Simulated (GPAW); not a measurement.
# Near-edge structure at the Ni K edge of YNiC2 (Amm2), part 2 of 3

What does one-electron theory with a core hole give for the Ni K edge of YNiC2 (Amm2)?

GPAW 26.7.0; X-ray absorption from dipole matrix elements to empty bands, plane-wave PAW LDA.

So far. Step 2 (Ground state of the crystal): The mesh shows no gap, so the system is treated as a metal and the core electron is put at the Fermi level (neutral cell). Step 3 (Spectrum without a core hole, Ni atom 2): Main maxima below 30 eV (height): 1.3 eV (0.41), 5.9 eV (0.61), 11.7 eV (1.50), 16.4 eV (1.81) and 24.4 eV (1.61). A K edge sees empty p states.

## Step 4: Supercell without a hole, the energy reference

Level of this step: plane-wave PAW DFT, LDA, self-consistent field (GPAW).

The photon energy needs a difference of total energies, so the cell and mesh of the coming hole run are first run without a hole.

scf.py

```python
import numpy as np
from ase import Atoms
from ase.parallel import parprint, paropen
from gpaw import GPAW, PW, FermiDirac, Mixer, MixerDif, setup_paths
from gpaw.test import gen
setup_paths.insert(0, '.')
gen('Ni', name='nch1s', xcname='LDA', corehole=(1, 0, 0), write_xml=True)
from gpaw.mpi import world
world.barrier()

atoms = Atoms('Y6Ni6C12',
    cell=[[-3.61051776, 0, 5.98246932],
     [-3.61051776, 0, -5.98246932],
     [0, -6.72838743, 2.99123466]],
    scaled_positions=[[0.00156824, 0.99843176, 0],
     [0.50156824, 0.49843177, 0],
     [0.1682349, 0.8317651, 0.33333333],
     [0.6682349, 0.3317651, 0.33333333],
     [0.33490157, 0.66509843, 0.66666667],
     [0.83490157, 0.16509843, 0.66666667],
     [0.05671604, 0.44328395, 0],
     [0.55671605, 0.94328395, 0],
     [0.22338271, 0.27661729, 0.33333333],
     [0.72338271, 0.77661729, 0.33333333],
     [0.39004938, 0.10995062, 0.66666667],
     [0.89004938, 0.60995062, 0.66666667],
     [0.87617042, 0.62382958, 0.10174977],
     [0.37617042, 0.12382958, 0.10174977],
     [0.04283708, 0.45716292, 0.43508311],
     [0.54283708, 0.95716292, 0.43508311],
     [0.20950375, 0.29049625, 0.76841644],
     [0.70950375, 0.79049625, 0.76841644],
     [0.9270453, 0.5729547, 0.89825023],
     [0.4270453, 0.0729547, 0.89825023],
     [0.09371197, 0.40628803, 0.23158356],
     [0.59371197, 0.90628803, 0.23158356],
     [0.26037864, 0.23962136, 0.56491689],
     [0.76037864, 0.73962136, 0.56491689]],
    magmoms=[0.0, 0.0, 0.0, 0.0, 0.0, 0.0, 2.0, 2.0, 2.0, 2.0, 2.0, 2.0, 0.0, 0.0, 0.0, 0.0, 0.0, 0.0, 0.0, 0.0, 0.0, 0.0, 0.0, 0.0],
    pbc=True)
atoms.calc = calc = GPAW(legacy_gpaw=True, mode=PW(430), xc='LDA', setups={6: 'nch1s'},
    kpts={'size': (3, 3, 3), 'gamma': True}, occupations=FermiDirac(0.1),
    charge=0, mixer=MixerDif(0.05, 8, 50), maxiter=150,
    convergence={'density': 0.0001}, txt='scf.txt')
energy = atoms.get_potential_energy() + calc.get_reference_energy()
ef = calc.get_fermi_level()
out = dict(energy=energy, fermi=ef, forces=atoms.get_forces().tolist(), magmoms=atoms.get_magnetic_moments().tolist())
parprint(f'all-electron energy {energy:.4f} eV, Fermi level {ef:.4f} eV')
ev = np.array([[calc.get_eigenvalues(k, s) for k in range(len(calc.get_ibz_k_points()))] for s in range(calc.get_number_of_spins())])
out['homo'], out['lumo'], out['counts'] = ev[ev < ef].max(), ev[ev > ef].min(), sorted(set((ev < ef).sum((0, 2)).tolist()))
out['filled'] = (ev[:, 0] < ef).sum(1).tolist()
import json
with paropen('out.json', 'w') as f:
    json.dump(out, f)
```

The run is started by

```
OMP_NUM_THREADS=1 mpirun -n 4 gpaw python scf.py
```

Numbers of over 12 decimals in the logs are rounded to 6 here.

The log of the run:

```text
Input parameters:
  convergence: {density: 0.0001}
  kpts: {gamma: True,
         size: (3, 3, 3)}
  maxiter: 150
  mixer: {backend: pulay,
          beta: 0.05,
          method: difference,
          nmaxold: 8,
          weight: 50}
  mode: {ecut: 430.0,
         name: pw}
  occupations: {fixmagmom: False,
                name: fermi-dirac,
                width: 0.1}
  setups: {6: nch1s}

Initialize ...

[...]
*s    :     0.784720
3p(6) :    -2.618967     0.052480
4p(0) :    -0.049170     1.003908
3d(8) :    -0.335915     0.225674
*d    :     0.664085
--------------------------------

Diagonalizing with gridspacing h=0.050

state   all-electron     PAW
-------------------------------
4s:      -0.215280    -0.215531
3p:      -2.618967    -2.619713
3d:      -0.335915    -0.336667
*f:                    0.071842
-------------------------------
all-electron energy -812169.5658 eV, Fermi level 9.2390 eV
[key lines of the parts left out:]
Converged after 22 iterations.
Dipole moment: (-0.000000, -0.000429, -11.436372) |e|*Ang
Free energy:   -213.170853
Fermi level: 9.23902
```

Wall time 11 min (4 MPI ranks of Arm Neoverse N1, shared host); peak memory 0.77 GiB; 45 min of CPU time.

Reference energy: -812169.566 eV with the cores included.

## Step 5: Spectrum with XCH, Ni atom 2

The holes are 7.0 Å apart. In GPAW the data set carries the hole's charge, so charge=0 means a charged cell and charge=-1 a neutral one. The excited electron is kept in the cell, where it fills the lowest empty states and screens the hole. After the field has converged, empty bands are computed with the density fixed and the dipole matrix elements are summed.

xas.py

```python
import numpy as np
from ase import Atoms
from ase.parallel import parprint, paropen
from gpaw import GPAW, PW, FermiDirac, Mixer, MixerDif, setup_paths
from gpaw.test import gen
setup_paths.insert(0, '.')
gen('Ni', name='fch1s', xcname='LDA', corehole=(1, 0, 1), write_xml=True)
from gpaw.mpi import world
world.barrier()

atoms = Atoms('Y6Ni6C12',
    cell=[[-3.61051776, 0, 5.98246932],
     [-3.61051776, 0, -5.98246932],
     [0, -6.72838743, 2.99123466]],
    scaled_positions=[[0.00156824, 0.99843176, 0],
     [0.50156824, 0.49843177, 0],
     [0.1682349, 0.8317651, 0.33333333],
     [0.6682349, 0.3317651, 0.33333333],
     [0.33490157, 0.66509843, 0.66666667],
     [0.83490157, 0.16509843, 0.66666667],
     [0.05671604, 0.44328395, 0],
     [0.55671605, 0.94328395, 0],
     [0.22338271, 0.27661729, 0.33333333],
     [0.72338271, 0.77661729, 0.33333333],
     [0.39004938, 0.10995062, 0.66666667],
     [0.89004938, 0.60995062, 0.66666667],
     [0.87617042, 0.62382958, 0.10174977],
     [0.37617042, 0.12382958, 0.10174977],
     [0.04283708, 0.45716292, 0.43508311],
     [0.54283708, 0.95716292, 0.43508311],
     [0.20950375, 0.29049625, 0.76841644],
     [0.70950375, 0.79049625, 0.76841644],
     [0.9270453, 0.5729547, 0.89825023],
     [0.4270453, 0.0729547, 0.89825023],
     [0.09371197, 0.40628803, 0.23158356],
     [0.59371197, 0.90628803, 0.23158356],
     [0.26037864, 0.23962136, 0.56491689],
     [0.76037864, 0.73962136, 0.56491689]],
    magmoms=[0.0, 0.0, 0.0, 0.0, 0.0, 0.0, 2.0, 2.0, 2.0, 2.0, 2.0, 2.0, 0.0, 0.0, 0.0, 0.0, 0.0, 0.0, 0.0, 0.0, 0.0, 0.0, 0.0, 0.0],
    pbc=True)
atoms.calc = calc = GPAW(legacy_gpaw=True, mode=PW(430), xc='LDA', setups={6: 'fch1s'},
    kpts={'size': (3, 3, 3), 'gamma': True}, occupations=FermiDirac(0.1),
    charge=-1, mixer=MixerDif(0.05, 8, 50), maxiter=150,
    convergence={'density': 0.0001}, txt='scf.txt')
energy = atoms.get_potential_energy() + calc.get_reference_energy()
ef = calc.get_fermi_level()
out = dict(energy=energy, fermi=ef, forces=atoms.get_forces().tolist(), magmoms=atoms.get_magnetic_moments().tolist())
parprint(f'all-electron energy {energy:.4f} eV, Fermi level {ef:.4f} eV')
ev = np.array([[calc.get_eigenvalues(k, s) for k in range(len(calc.get_ibz_k_points()))] for s in range(calc.get_number_of_spins())])
out['homo'], out['lumo'], out['counts'] = ev[ev < ef].max(), ev[ev > ef].min(), sorted(set((ev < ef).sum((0, 2)).tolist()))
out['filled'] = (ev[:, 0] < ef).sum(1).tolist()

from ase.units import Ha
from gpaw.xas import dipole_matrix_elements
nb = int(calc.get_number_of_electrons() / 2) + 235
top, nb = nb, nb + 8 + nb // 12
nscf = calc.fixed_density(kpts={'size': (3, 3, 3), 'gamma': True}, nbands=nb,
    convergence={'bands': top, 'eigenstates': 1e-5}, maxiter=60, txt='nscf.txt')
cell = atoms.cell.array
ops = [cell.T @ U.T @ np.linalg.inv(cell.T) for U in nscf.wfs.kd.symmetry.op_scc]
E = np.arange(-6, 34, 0.1)
fwhm = np.interp(E, [4, 25], [1.44, 3.5])
Y, X, zero, highest = 0, 0, 1e9, 1e9
for spin in range(nscf.get_number_of_spins()):
    wfs = nscf.wfs
    A = dipole_matrix_elements(wfs.setups[6])
    eps = np.zeros((wfs.kd.nibzkpts, nb))
    d = np.zeros((3, A.shape[1], wfs.kd.nibzkpts, nb), complex)
    for kpt in wfs.kpt_u:
        if kpt.s == spin and 6 in kpt.P_ani:
            eps[kpt.k] = kpt.eps_n * Ha
            d[:, :, kpt.k] = (kpt.weight * wfs.nspins / 2) ** 0.5 * np.inner(A, kpt.P_ani[6])
    world.sum(eps)
    world.sum(d)
    T = np.einsum('amkn,bmkn->abkn', d, d.conj()).real
    T = sum(np.einsum('ai,ijkn,bj->abkn', R, T, R) for R in ops) / len(ops)
    empty = eps > ef
    zero, highest = min(zero, eps[empty].min()), min(highest, eps[:, top - 1].min())
    lines = [(eps, T, empty)] if spin == 0 else lines + [(eps, T, empty)]
for eps, T, empty in lines:
    f = np.einsum('aakn->akn', T).reshape(3, -1)
    x = eps.ravel() - zero
    w = np.interp(x, E, fwhm) / 2.35482
    g = np.exp(-0.5 * ((E[:, None] - x) / w) ** 2) / (w * (2 * np.pi) ** 0.5)
    Y = Y + (f * empty.ravel()) @ g.T
    X = X + (f * ~empty.ravel()) @ g.T
out.update(E=E.round(2).tolist(), xas=Y.tolist(), xes=X.tolist(), zero=zero, valid=highest - zero, nk=len(eps), nb=nb)
for i in range(0, len(E), 10):
    parprint(f'{E[i]:7.2f}', *(f'{v:10.3e}' for v in Y[:, i]))
import json
with paropen('out.json', 'w') as f:
    json.dump(out, f)
```

The run is started by

```
OMP_NUM_THREADS=1 mpirun -n 4 gpaw python xas.py
```

The log of the run:

```text
Input parameters:
  charge: -1
  convergence: {density: 0.0001}
  kpts: {gamma: True,
         size: (3, 3, 3)}
  maxiter: 150
  mixer: {backend: pulay,
          beta: 0.05,
          method: difference,
          nmaxold: 8,
          weight: 50}
  mode: {ecut: 430.0,
         name: pw}
  occupations: {fixmagmom: False,
                name: fermi-dirac,
                width: 0.1}
  setups: {6: fch1s}

Initialize ...

[... PAW data sets ...]

Reference energy: -803600.136564  # eV

Spin-polarized calculation.
Initial magnetic moment: 12.000000

[... convergence settings ...]
Symmetries present (total): 1
  [... symmetry matrices ...]

27 k-points: 3 x 3 x 3 Monkhorst-Pack grid
14 k-points in the irreducible part of the Brillouin zone
       k-points in crystal coordinates                weights
   0:     0.00000000    0.00000000    0.00000000          1/27
   1:     0.00000000    0.00000000    0.33333333          2/27
   2:     0.00000000    0.33333333   -0.33333333          2/27
   3:     0.00000000    0.33333333    0.00000000          2/27
   4:     0.00000000    0.33333333    0.33333333          2/27
   5:     0.33333333   -0.33333333   -0.33333333          2/27
   6:     0.33333333   -0.33333333    0.00000000          2/27
   7:     0.33333333   -0.33333333    0.33333333          2/27
   8:     0.33333333    0.00000000   -0.33333333          2/27
   9:     0.33333333    0.00000000    0.00000000          2/27
          ...
  13:     0.33333333    0.33333333    0.33333333          2/27

Wave functions: Plane wave expansion
  Cutoff energy: 430.000 eV
  Number of coefficients (min, max): 5865, 5918
  Pulay-stress correction: 0.000000 eV/Ang^3 (de/decut=0.000000)
  Using FFTW library
  Wavefunction extrapolation:
    Improved wavefunction reuse through dual PAW basis

Occupation numbers: Fermi-Dirac:
  width: 0.1000  # eV

Eigensolver
   Davidson(niter=2)

Densities:
  Coarse grid: 35*35*36 grid
  Fine grid: 70*70*72 grid
  Total Charge: 0.000000

Density mixing:
  Method: difference
  Backend: pulay
  Linear mixing parameter: 0.05
  old densities: 8
  Width of damping distribution: 1.1
  Damping of long wavelength oscillations: 50

[... Hamiltonian set-up ...]
Number of atoms: 24
Number of atomic orbitals: 198
Number of bands in calculation: 138
Number of valence electrons: 211
Bands to converge: occupied

... initialized

Initializing position-dependent things.

Density initialized from atomic densities
Creating initial wave functions:
  138 bands from LCAO basis set

             Y

       CNiC   Y CNiC

         C     Y  C
        CNi      CNi

         CCNiY    CCNi

              Y

               Y

Atomic positions and initial magnetic moments

Positions:
   0 Y     -3.610518    0.000000   -5.963705    ( 0.0000,  0.0000,  0.0000)
   1 Y     -3.610518    0.000000    0.018764    ( 0.0000,  0.0000,  0.0000)
   2 Y     -3.610518   -2.242796   -2.972471    ( 0.0000,  0.0000,  0.0000)
   3 Y     -3.610518   -2.242796    3.009998    ( 0.0000,  0.0000,  0.0000)
   4 Y     -3.610518   -4.485592    0.018764    ( 0.0000,  0.0000,  0.0000)
   5 Y     -3.610518   -4.485592    6.001233    ( 0.0000,  0.0000,  0.0000)
   6 Ni    -1.805259    0.000000   -2.312631    ( 0.0000,  0.0000,  2.0000)
[...]
21 C     -5.415777   -1.558184   -1.177256    ( 0.0000,  0.0000,  0.0000)
  22 C     -1.805259   -3.800980    1.813979    ( 0.0000,  0.0000,  0.0000)
  23 C     -5.415777   -3.800980    1.813979    ( 0.0000,  0.0000,  0.0000)

Unit cell:
           periodic     x           y           z      points  spacing
  1. axis:    yes   -3.610518    0.000000    5.982469    35     0.1722
  2. axis:    yes   -3.610518    0.000000   -5.982469    35     0.1722
  3. axis:    yes    0.000000   -6.728387    2.991235    36     0.1869

  Lengths:   6.987544   6.987544   7.363334
  Angles:  110.352926  69.647074 117.776668
[...]
5 Y  ( 0.000000,  0.000000, -0.000097)
   6 Ni ( 0.000000,  0.000000, -0.009895)
   7 Ni ( 0.000000,  0.000000, -0.000316)
   8 Ni ( 0.000000,  0.000000,  0.000040)
   9 Ni ( 0.000000,  0.000000, -0.000024)
  10 Ni ( 0.000000,  0.000000,  0.000283)
  11 Ni ( 0.000000,  0.000000, -0.000257)
  12 C  ( 0.000000,  0.000000,  0.000370)
  13 C  ( 0.000000,  0.000000,  0.000012)
  14 C  ( 0.000000,  0.000000, -0.000037)
  15 C  ( 0.000000,  0.000000,  0.000012)
  16 C  ( 0.000000,  0.000000,  0.000529)
  17 C  ( 0.000000,  0.000000, -0.000002)
  18 C  ( 0.000000,  0.000000,  0.000355)
  19 C  ( 0.000000,  0.000000,  0.000020)
  20 C  ( 0.000000,  0.000000,  0.000524)
  21 C  ( 0.000000,  0.000000,  0.000007)
  22 C  ( 0.000000,  0.000000, -0.000032)
  23 C  ( 0.000000,  0.000000, -0.000001)

Energy contributions relative to reference atoms: (reference = -803600.136564)

Kinetic:       +177.196773
Potential:     -164.048843
External:        +0.000000
XC:            -268.241829
Entropy (-ST):   -0.290617
Local:           -1.513628
SIC:             +0.000000
--------------------------
Free energy:   -256.898144
Extrapolated:  -256.752835

Spin contamination: 6.714904 electrons
Showing only first 2 kpts
                      Up                     Down
 Kpt  Band  Eigenvalues  Occupancy  Eigenvalues  Occupancy
  0   103      8.56575    0.99915      8.56298    0.99917
  0   104      8.68333    0.99724      8.68245    0.99727
  0   105      9.34527    0.32557      9.34248    0.33173
  0   106      9.35620    0.30204      9.35533    0.30387

  1   103      8.31639    0.99993      8.31491    0.99993
  1   104      9.12643    0.81155      9.12458    0.81437
  1   105      9.71663    0.01164      9.71477    0.01185
  1   106      9.71956    0.01130      9.71701    0.01159

Fermi level: 9.27244

No gap
No difference between direct/indirect transitions

Forces in eV/Ang:
  0 Y     0.02461   -0.00310    0.06727
  1 Y    -0.02461   -0.00310    0.06727
  2 Y    -0.13065   -0.14699    0.00138
  3 Y     0.13065   -0.14699    0.00138
  4 Y    -0.14146    0.13182    0.00413
  5 Y     0.14146    0.13182    0.00413
  6 Ni    0.00000   -0.00701    0.48017
[...]
21 C    -0.00003   -0.02321   -0.03071
 22 C     0.00002    0.19673   -0.13328
 23 C    -0.00002   -0.03444   -0.08610
Scalar-relativistic atomic LDA calculation for Ni (Nickel, Z=28)
Core hole in 1s state (1s occupation: 1.0)
600 radial gridpoints.
|------------------------------------------------|
|------------------------------------------------|
[... the atom generator's iteration count ...]

Energy contributions:
-------------------------
Kinetic:    +1223.879998
XC:           -53.069850
Potential:  -2381.487479
-------------------------
Total:      -1210.677332

state      eigenvalue         ekin         rmax
-----------------------------------------------
1s^1.0 :  -313.251645   396.006150        0.035
2s^2.0 :   -38.906168    76.597504        0.200
2p^6.0 :   -34.441347    76.049442        0.159
3s^2.0 :    -4.869961    17.150216        0.620
3p^6.0 :    -3.433483    15.489639        0.618
3d^8.0 :    -0.952222    10.900287        0.583
4s^2.0 :    -0.570148     1.970813        1.987
4p^0.0 :    -0.336120     1.272665        2.418
-----------------------------------------------
(units: Bohr and Hartree)

Generating PAW setup
Kinetic energy of the core from tauc = 1048.795935
Cutoffs:
rc(s)=2.200
rc(p)=2.280
rc(d)=2.150
rc(vbar)=2.220
rc(comp)=2.180
rc(nct)=2.280

Kinetic energy of the core states: 1039.798244
Charge: 1.0
Core electrons: 11.0
Valence electrons: 16.0
Pseudo-core charge: 0.029719
Shape function alpha=2.104
Pseudo-electron charge 3.652668
state    eigenvalue         norm
--------------------------------
4s(2) :    -0.570148     1.118509
*s    :     0.429852
3p(6) :    -3.433483     0.035119
4p(0) :    -0.336120     1.018635
3d(8) :    -0.952222     0.146902
*d    :     0.047778
--------------------------------

Diagonalizing with gridspacing h=0.050

state   all-electron     PAW
-------------------------------
4s:      -0.570148    -0.570533
3p:      -3.433483    -3.434132
3d:      -0.952222    -0.952912
*f:                   -0.019534
-------------------------------
all-electron energy -803856.8894 eV, Fermi level 9.2724 eV
  -6.00  3.099e-29  1.419e-29  4.119e-30
  -5.00  8.261e-23  3.795e-23  1.183e-23
  -4.00  1.549e-17  7.176e-18  2.413e-18
  -3.00  2.073e-13  9.706e-14  3.524e-14
  -2.00  2.038e-10  9.573e-11  3.757e-11
  -1.00  1.575e-08  7.204e-09  3.083e-09
  -0.00  1.188e-07  5.136e-08  2.393e-08
[...]
31.00  3.694e-07  4.141e-07  3.628e-07
  32.00  3.349e-07  4.657e-07  3.492e-07
  33.00  2.957e-07  4.844e-07  3.270e-07
[key lines of the parts left out:]
Converged after 25 iterations.
Dipole moment: (-0.054076, -0.000324, -11.361136) |e|*Ang
```

The job ended after 33 min (4 MPI ranks; peak memory 1.2 GiB).

The Ni K spectrum, Ni atom 2, excited-electron core hole (neutral cell) (energy from the lowest empty level; intensity scaled to a mean of 1 over the first 20 eV; polarised curves are means over the symmetry-equivalent atoms):

```csv
E (eV),isotropic,ε ∥ x,ε ∥ y,ε ∥ z
-2.0,0.00,0.00,0.00,0.00
-1.5,0.00,0.01,0.00,0.00
-1.0,0.03,0.05,0.02,0.01
-0.5,0.10,0.18,0.08,0.04
0.0,0.21,0.38,0.17,0.08
0.5,0.30,0.55,0.24,0.11
1.0,0.36,0.63,0.30,0.13
1.5,0.38,0.63,0.35,0.14
2.0,0.36,0.57,0.36,0.15
2.5,0.35,0.53,0.35,0.16
3.0,0.33,0.51,0.32,0.17
3.5,0.33,0.49,0.29,0.22
4.0,0.37,0.53,0.27,0.30
4.5,0.45,0.68,0.26,0.41
5.0,0.55,0.93,0.26,0.45
5.5,0.62,1.19,0.27,0.41
6.0,0.63,1.30,0.26,0.33
6.5,0.54,1.16,0.21,0.25
7.0,0.43,0.89,0.15,0.24
7.5,0.41,0.79,0.11,0.32
8.0,0.53,1.06,0.09,0.45
8.5,0.76,1.62,0.10,0.56
9.0,0.98,2.19,0.14,0.62
9.5,1.14,2.49,0.22,0.70
10.0,1.24,2.50,0.35,0.88
10.5,1.35,2.32,0.56,1.16
11.0,1.45,2.10,0.81,1.44
11.5,1.52,1.87,1.10,1.60
12.0,1.53,1.61,1.40,1.57
12.5,1.49,1.35,1.69,1.43
13.0,1.44,1.12,1.92,1.26
13.5,1.40,0.97,2.08,1.15
14.0,1.40,0.90,2.18,1.11
14.5,1.46,0.89,2.30,1.18
15.0,1.57,0.91,2.47,1.34
15.5,1.68,0.92,2.61,1.52
16.0,1.74,0.91,2.63,1.67
16.5,1.70,0.86,2.49,1.75
17.0,1.60,0.80,2.22,1.78
17.5,1.48,0.74,1.92,1.79
18.0,1.39,0.71,1.66,1.81
18.5,1.34,0.71,1.45,1.85
19.0,1.31,0.75,1.30,1.87
19.5,1.29,0.82,1.18,1.87
20.0,1.27,0.90,1.08,1.84
20.5,1.26,0.99,1.01,1.80
21.0,1.27,1.06,0.97,1.77
21.5,1.28,1.13,0.97,1.76
22.0,1.32,1.19,1.01,1.76
22.5,1.36,1.24,1.07,1.77
23.0,1.40,1.29,1.15,1.76
23.5,1.43,1.33,1.22,1.74
24.0,1.44,1.37,1.26,1.70
24.5,1.44,1.40,1.27,1.64
25.0,1.42,1.40,1.26,1.58
25.5,1.39,1.40,1.24,1.52
26.0,1.35,1.38,1.21,1.47
26.5,1.31,1.35,1.17,1.41
27.0,1.27,1.32,1.13,1.37
27.5,1.24,1.29,1.09,1.33
28.0,1.21,1.26,1.05,1.30
28.5,1.19,1.25,1.03,1.28
29.0,1.18,1.25,1.04,1.26
29.5,1.19,1.25,1.09,1.23
30.0,1.21,1.25,1.16,1.21
30.5,1.22,1.23,1.25,1.19
31.0,1.24,1.20,1.34,1.18
31.5,1.24,1.15,1.43,1.16
32.0,1.24,1.08,1.51,1.13
```

Main maxima below 30 eV (height): 1.5 eV (0.38), 5.8 eV (0.64), 11.8 eV (1.53), 16.0 eV (1.74) and 24.1 eV (1.44). 

The total-energy difference is 8312.68 eV.

[end of part 2 of 3]

[Banner, clock and machine lines of the logs are left out without a mark of their own.]

[Logs are printed without paths, hosts, clocks, repeated set-up lines and the standing remarks that a program may print on its own settings, such as how far it seeks lower states.]

[Hosts, paths, dates, database ids (printed as entryN), source tags and the programs' standing remarks are cut or masked in the printed files.]

[Lists of maxima count a maximum above −3 eV only where it reaches 4 % of the highest in the window and stands out from its surroundings by 2 % of it (1.5 % where it reaches 55 %); shoulders and weaker maxima are passed over, and of the rest the first, up to two pre-edge ones and the few strongest are named.]
